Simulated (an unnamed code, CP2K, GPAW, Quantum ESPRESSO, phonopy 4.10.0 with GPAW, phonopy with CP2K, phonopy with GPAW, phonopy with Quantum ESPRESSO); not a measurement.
# BaGeTe3 (Pm-3m): frozen phonons in the unit cell, part 2 of 3

Is this structure of BaGeTe3 (Pm-3m) stable at the zone centre, and do the programs agree?

Quantum ESPRESSO 7.5; DFT LDA, scalar-relativistic, plane waves, PseudoDojo norm-conserving pseudopotentials (first level; the others are named where they enter).

So far, highest optical zone-centre mode (no LO-TO term) (cm⁻¹): step 5 (from forces to phonons, Quantum ESPRESSO LDA (own cell)) 151.

The structure was built from a prototype and need not be the compound's stable phase.

## Step 7: Force constants by phonopy, GPAW LDA

Level of this step: DFT LDA, scalar-relativistic, plane waves, GPAW PAW setups (phonopy 4.10.0 with GPAW).

Input file phonons.py:

```python
import numpy as np
import phonopy

ph = phonopy.load('phonopy_disp.yaml', produce_fc=False, is_nac=False)
f = np.load('forces.npy')
ph.forces = f - f.mean(axis=1, keepdims=True)
ph.produce_force_constants()
ph.symmetrize_force_constants()
ph.run_qpoints([[0, 0, 0]])
print('THz', np.round(ph.qpoints.frequencies[0], 3))
ph.set_irreps([0, 0, 0], degeneracy_tolerance=0.05)
ph.show_irreps()
```

Command:

```sh
python phonons.py
```

What it wrote:

```text
THz [-1.295 -1.295 -1.295 -0.    -0.     0.     0.812  0.812  0.812  1.308
  1.308  1.308  4.449  4.449  4.449]

-------------------------------
  Irreducible representations
-------------------------------
q-point: [0. 0. 0.]
Point group: m-3m
Point group at q-point: m-3m

Original rotation matrices:

     1         2         3         4         5         6
 --------  --------  --------  --------  --------  --------
  1  0  0  -1  0  0   0 -1  0   0  1  0  -1  0  0   1  0  0
  0  1  0   0 -1  0   1  0  0  -1  0  0   0 -1  0   0  1  0
  0  0  1   0  0 -1   0  0  1   0  0 -1   0  0  1   0  0 -1

     7         8         9        10        11        12
 --------  --------  --------  --------  --------  --------
  0  1  0   0 -1  0   1  0  0  -1  0  0   0 -1  0   0  1  0
 -1  0  0   1  0  0   0 -1  0   0  1  0  -1  0  0   1  0  0
  0  0  1   0  0 -1   0  0 -1   0  0  1   0  0 -1   0  0  1

    13        14        15        16        17        18
 --------  --------  --------  --------  --------  --------
 -1  0  0   1  0  0   0  1  0   0 -1  0   0  0  1   0  0 -1
  0  1  0   0 -1  0   1  0  0  -1  0  0   1  0  0  -1  0  0
  0  0 -1   0  0  1   0  0 -1   0  0  1   0  1  0   0 -1  0

    19        20        21        22        23        24
 --------  --------  --------  --------  --------  --------
  0  0  1   0  0 -1   0  0  1   0  0 -1   0  0  1   0  0 -1
  0 -1  0   0  1  0  -1  0  0   1  0  0   0  1  0   0 -1  0
  1  0  0  -1  0  0   0 -1  0   0  1  0  -1  0  0   1  0  0

    25        26        27        28        29        30
 --------  --------  --------  --------  --------  --------
  0  0 -1   0  0  1   0  0 -1   0  0  1   0  0 -1   0  0  1
  1  0  0  -1  0  0   0 -1  0   0  1  0  -1  0  0   1  0  0
  0 -1  0   0  1  0  -1  0  0   1  0  0   0  1  0   0 -1  0

    31        32        33        34        35        36
 --------  --------  --------  --------  --------  --------
  0  0 -1   0  0  1   0  1  0   0 -1  0   1  0  0  -1  0  0
[...]
37        38        39        40        41        42
 --------  --------  --------  --------  --------  --------
[...]
43        44        45        46        47        48
 --------  --------  --------  --------  --------  --------
[...]
Transformation matrix:

 1.000  0.000  0.000
 0.000  1.000  0.000
 0.000  0.000  1.000

Rotation matrices after transformation matrix:

     E         i        C4        S4       C4^2       sgh
 --------  --------  --------  --------  --------  --------
[...]
C4        S4       C4^2       sgh       C2        sgd
 --------  --------  --------  --------  --------  --------
[...]
C4^2       sgh       C2        sgd       C3        S6
 --------  --------  --------  --------  --------  --------
[...]
C2        sgd       C3        S6        C4        S4
 --------  --------  --------  --------  --------  --------
[...]
C3        S6        C2        sgd       C3        S6
 --------  --------  --------  --------  --------  --------
[...]
C4        S4        C3        S6        C4        S4
 --------  --------  --------  --------  --------  --------
[...]
0  1  0   0 -1  0   0  0  1   0  0 -1   0  0  1   0  0 -1
  1  0  0  -1  0  0   1  0  0  -1  0  0   0 -1  0   0  1  0

    C3        S6        C2        sgd       C3        S6
 --------  --------  --------  --------  --------  --------
  0 -1  0   0  1  0  -1  0  0   1  0  0   0 -1  0   0  1  0
  0  0  1   0  0 -1   0  0  1   0  0 -1   0  0 -1   0  0  1
 -1  0  0   1  0  0   0  1  0   0 -1  0   1  0  0  -1  0  0

    C2        sgd       C3        S6        C4        S4
 --------  --------  --------  --------  --------  --------
 -1  0  0   1  0  0   0  1  0   0 -1  0   1  0  0  -1  0  0
  0  0 -1   0  0  1   0  0 -1   0  0  1   0  0 -1   0  0  1
  0 -1  0   0  1  0  -1  0  0   1  0  0   0  1  0   0 -1  0

Character table:

  1 (  -1.295): T1u
    ( 3,   0.0) ( 3, 180.0) ( 1,   0.0) ( 1, 180.0) ( 1, 180.0) ( 1,   0.0)
    ( 1,   0.0) ( 1, 180.0) ( 1, 180.0) ( 1,   0.0) ( 1, 180.0) ( 1,   0.0)
    ( 1, 180.0) ( 1,   0.0) ( 1, 180.0) ( 1,   0.0) ( 0,   0.0) ( 0,   0.0)
    ( 1, 180.0) ( 1,   0.0) ( 0,   0.0) ( 0,   0.0) ( 1,   0.0) ( 1, 180.0)
    ( 0,   0.0) ( 0,   0.0) ( 1, 180.0) ( 1,   0.0) ( 0,   0.0) ( 0,   0.0)
    ( 1,   0.0) ( 1, 180.0) ( 0,   0.0) ( 0,   0.0) ( 1,   0.0) ( 1, 180.0)
    ( 0,   0.0) ( 0,   0.0) ( 1, 180.0) ( 1,   0.0) ( 0,   0.0) ( 0,   0.0)
    ( 1, 180.0) ( 1,   0.0) ( 0,   0.0) ( 0,   0.0) ( 1,   0.0) ( 1, 180.0)

  4 (  -0.000): T1u
    ( 3,   0.0) ( 3, 180.0) ( 1,   0.0) ( 1, 180.0) ( 1, 180.0) ( 1,   0.0)
    ( 1,   0.0) ( 1, 180.0) ( 1, 180.0) ( 1,   0.0) ( 1, 180.0) ( 1,   0.0)
    ( 1, 180.0) ( 1,   0.0) ( 1, 180.0) ( 1,   0.0) ( 0,   0.0) ( 0,   0.0)
    ( 1, 180.0) ( 1,   0.0) ( 0,   0.0) ( 0,   0.0) ( 1,   0.0) ( 1, 180.0)
    ( 0,   0.0) ( 0,   0.0) ( 1, 180.0) ( 1,   0.0) ( 0,   0.0) ( 0,   0.0)
    ( 1,   0.0) ( 1, 180.0) ( 0,   0.0) ( 0,   0.0) ( 1,   0.0) ( 1, 180.0)
    ( 0,   0.0) ( 0,   0.0) ( 1, 180.0) ( 1,   0.0) ( 0,   0.0) ( 0,   0.0)
    ( 1, 180.0) ( 1,   0.0) ( 0,   0.0) ( 0,   0.0) ( 1,   0.0) ( 1, 180.0)

  7 (   0.812): T2u
[...]
10 (   1.308): T1u
[...]
13 (   4.449): T1u
    ( 3,   0.0) ( 3, 180.0) ( 1,   0.0) ( 1, 180.0) ( 1, 180.0) ( 1,   0.0)
    ( 1,   0.0) ( 1, 180.0) ( 1, 180.0) ( 1,   0.0) ( 1, 180.0) ( 1,   0.0)
    ( 1, 180.0) ( 1,   0.0) ( 1, 180.0) ( 1,   0.0) ( 0,   0.0) ( 0,   0.0)
    ( 1, 180.0) ( 1,   0.0) ( 0,   0.0) ( 0,   0.0) ( 1,   0.0) ( 1, 180.0)
    ( 0,   0.0) ( 0,   0.0) ( 1, 180.0) ( 1,   0.0) ( 0,   0.0) ( 0,   0.0)
    ( 1,   0.0) ( 1, 180.0) ( 0,   0.0) ( 0,   0.0) ( 1,   0.0) ( 1, 180.0)
    ( 0,   0.0) ( 0,   0.0) ( 1, 180.0) ( 1,   0.0) ( 0,   0.0) ( 0,   0.0)
    ( 1, 180.0) ( 1,   0.0) ( 0,   0.0) ( 0,   0.0) ( 1,   0.0) ( 1, 180.0)
```

Worked out from the results:

| Item | Value |
| --- | --- |
| highest optical zone-centre mode (no LO-TO term) | 148.4 cm⁻¹ |
| lowest optical zone-centre mode | -43.18 cm⁻¹ |

No LO-TO term; unit eigenvectors of the mass-weighted matrix. The modes at Γ (shares of kinetic energy by element, %) (negative means imaginary):

```
mode  frequency (cm⁻¹)  symmetry  Ba %  Ge %  Te %
   1             -43.2       T1u     0    48    52
   2             -43.2       T1u     0    48    52
   3             -43.2       T1u     0    48    52
   4               0.0       T1u    23    12    65
   5               0.0       T1u    23    12    65
   6               0.0       T1u    23    12    65
   7              27.1       T2u     0     0   100
   8              27.1       T2u     0     0   100
   9              27.1       T2u     0     0   100
  10              43.6       T1u    77     3    21
  11              43.6       T1u    77     3    21
  12              43.6       T1u    77     3    21
  13             148.4       T1u     0    37    63
  14             148.4       T1u     0    37    63
  15             148.4       T1u     0    37    63
```

The highest optical mode goes from 151.2 cm⁻¹ in the first level to 148.4 cm⁻¹ in the same cell.

## Step 8: Side by side: Quantum ESPRESSO LDA PseudoDojo 70 (own cell) and GPAW LDA 600

Modes are matched by rank at each shared wavevector, so modes of unlike symmetry can be paired where their order differs.

Worked out from the results:

- root-mean-square difference: 1.43 cm⁻¹
- largest difference: 2.82 cm⁻¹

Mode numbers are those of the first run; the acoustic modes at Γ are left out. Frequencies side by side, by row:

```
q (reciprocal lattice)  mode  Quantum ESPRESSO LDA PseudoDojo 70 (own cell) (cm⁻¹)  GPAW LDA 600 (cm⁻¹)
                 0 0 0     1                                                 -43.2               -43.18
                 0 0 0     2                                                 -43.2               -43.18
                 0 0 0     3                                                 -43.2               -43.18
                 0 0 0     7                                                 26.65                27.08
                 0 0 0     8                                                 26.65                27.08
                 0 0 0     9                                                 26.65                27.08
                 0 0 0    10                                                  43.4                43.64
                 0 0 0    11                                                  43.4                43.64
                 0 0 0    12                                                  43.4                43.64
                 0 0 0    13                                                 151.2                148.4
                 0 0 0    14                                                 151.2                148.4
                 0 0 0    15                                                 151.2                148.4
```

The largest difference on the solved modes is 2.8 cm⁻¹, 1.9 % of the first level's highest frequency.

## Step 9: Displaced cells, GPAW LDA dzp

Atomic orbitals (dzp) on a grid make a smaller and less complete basis than plane waves.

This step: DFT LDA, scalar-relativistic, numerical atomic orbitals (dzp), GPAW PAW setups (GPAW 26.7.0).

Input file forces.py:

```python
import os
import numpy as np
from ase.io import read, write
from gpaw import GPAW, FermiDirac
from glob import glob
from ase.parallel import parprint, world

def calculator(label):
    return GPAW(mode='lcao', basis='dzp', h=0.14, xc='LDA', kpts={'size': (8, 8, 8), 'gamma': True},
                occupations=FermiDirac(0.1), convergence={'density': 1e-7}, maxiter=200, txt=label + '.txt')

forces = []
for name in sorted(glob('POSCAR-*')):
    atoms = read(name, format='vasp')
    atoms.calc = calculator(name.replace('POSCAR', 'disp'))
    forces.append(atoms.get_forces())
    parprint(name, 'energy', round(atoms.get_potential_energy(), 6), 'eV  largest force', round(float(abs(forces[-1]).max()), 5), 'eV/A', flush=True)
if world.rank == 0:
    np.save('forces.npy', np.array(forces))
```

Input file POSCAR:

```
Ba Ge Te
 1.0000000000000000
     5.4229110999999994    0.0000000000000000    0.0000000000000000
     0.0000000000000000    5.4229110999999994    0.0000000000000000
     0.0000000000000000    0.0000000000000000    5.4229110999999994
 Ba  Ge  Te 
   1   1   3
Direct
  0.0000000000000000  0.0000000000000000  0.0000000000000000
  0.5000000000000000  0.5000000000000000  0.5000000000000000
  0.5000000000000000  0.5000000000000000  0.0000000000000000
  0.5000000000000000  0.0000000000000000  0.5000000000000000
  0.0000000000000000  0.5000000000000000  0.5000000000000000
```

Input file displace.py:

```python
import phonopy
from phonopy.interface.calculator import read_crystal_structure, write_supercells_with_displacements

cell, info = read_crystal_structure('POSCAR', interface_mode='vasp')
ph = phonopy.Phonopy(cell, supercell_matrix=[1, 1, 1], primitive_matrix='P')
ph.generate_displacements(distance=0.03)
write_supercells_with_displacements('vasp', ph.supercell, ph.supercells_with_displacements)
ph.save('phonopy_disp.yaml')
print(len(ph.supercells_with_displacements), 'displaced supercells of', len(ph.supercell), 'atoms')
```

Command:

```sh
python displace.py
mpirun -n 4 gpaw python forces.py
```

What it wrote:

```text
POSCAR-001 energy -20.895653 eV  largest force 0.03345 eV/A
POSCAR-002 energy -20.895094 eV  largest force 0.13565 eV/A
```

Hardware: 4 MPI ranks of Arm Neoverse V1, shared host.

The run was cut off at its time limit.

The time allotted to this level ran out, so this level gives no phonons.

## Step 10: Displaced cells, CP2K GFN1-xTB

Extended tight binding keeps a minimal basis and fitted matrix elements, to save cost against DFT; its parameters were fitted to molecules.

This step: GFN1-xTB tight binding, periodic (CP2K 2026.2).

Input file forces.py:

```python
import os
import numpy as np
from ase.io import read, write
from ase.calculators.cp2k import CP2K
from glob import glob

INP = '''&FORCE_EVAL
 &DFT
  &QS
   METHOD xTB
   EPS_DEFAULT 1E-12
   &XTB
    GFN_TYPE 1
    DO_EWALD T
    CHECK_ATOMIC_CHARGES F
   &END
  &END
  &POISSON
   &EWALD
    EWALD_TYPE SPME
    ALPHA 1.0
    GMAX 75
   &END
  &END
  &KPOINTS
   SCHEME MONKHORST-PACK 8 8 8
   GAMMA_CENTERED T
  &END
  &SCF
   EPS_SCF 1E-6
   SCF_GUESS ATOMIC
   ADDED_MOS 10
   &DIAGONALIZATION
   &END
   &MIXING
    METHOD BROYDEN_MIXING
    ALPHA 0.2
    NBUFFER 10
   &END
   &SMEAR
    METHOD FERMI_DIRAC
    ELECTRONIC_TEMPERATURE 1160
   &END
  &END
 &END
&END'''

def calculator(label):
    return CP2K(command='mpirun -n 4 cp2k.psmp -s', label=label, xc=None, basis_set=None, basis_set_file=None, potential_file=None,
                pseudo_potential=None, cutoff=None, max_scf=200, poisson_solver=None, stress_tensor=False, print_level='MEDIUM', inp=INP)

forces = []
for name in sorted(glob('POSCAR-*')):
    atoms = read(name, format='vasp')
    atoms.calc = calculator(name.replace('POSCAR', 'disp'))
    forces.append(atoms.get_forces())
    print(name, 'energy', round(atoms.get_potential_energy(), 6), 'eV  largest force', round(float(abs(forces[-1]).max()), 5), 'eV/A', flush=True)
    atoms.calc.close()
np.save('forces.npy', np.array(forces))
```

POSCAR is that of step 9.

displace.py is that of step 9.

Command:

```sh
python displace.py
python forces.py
```

What it wrote:

```text
POSCAR-001 energy -378.118208 eV  largest force 0.10734 eV/A
POSCAR-002 energy -378.117517 eV  largest force 0.08001 eV/A
POSCAR-003 energy -378.11542 eV  largest force 0.10476 eV/A
```

The largest force components lie between 0.080 and 0.11 eV/Å.

[end of part 2 of 3]

[Host names and launcher messages were left out of these logs when they were recorded.]

[Logs are printed without paths, hosts, clocks, repeated set-up lines and the standing remarks that a program may print on its own settings, such as how far it seeks lower states.]

[Hosts, paths, dates, database ids (printed as entryN), source tags and the programs' standing remarks are cut or masked in the printed files.]
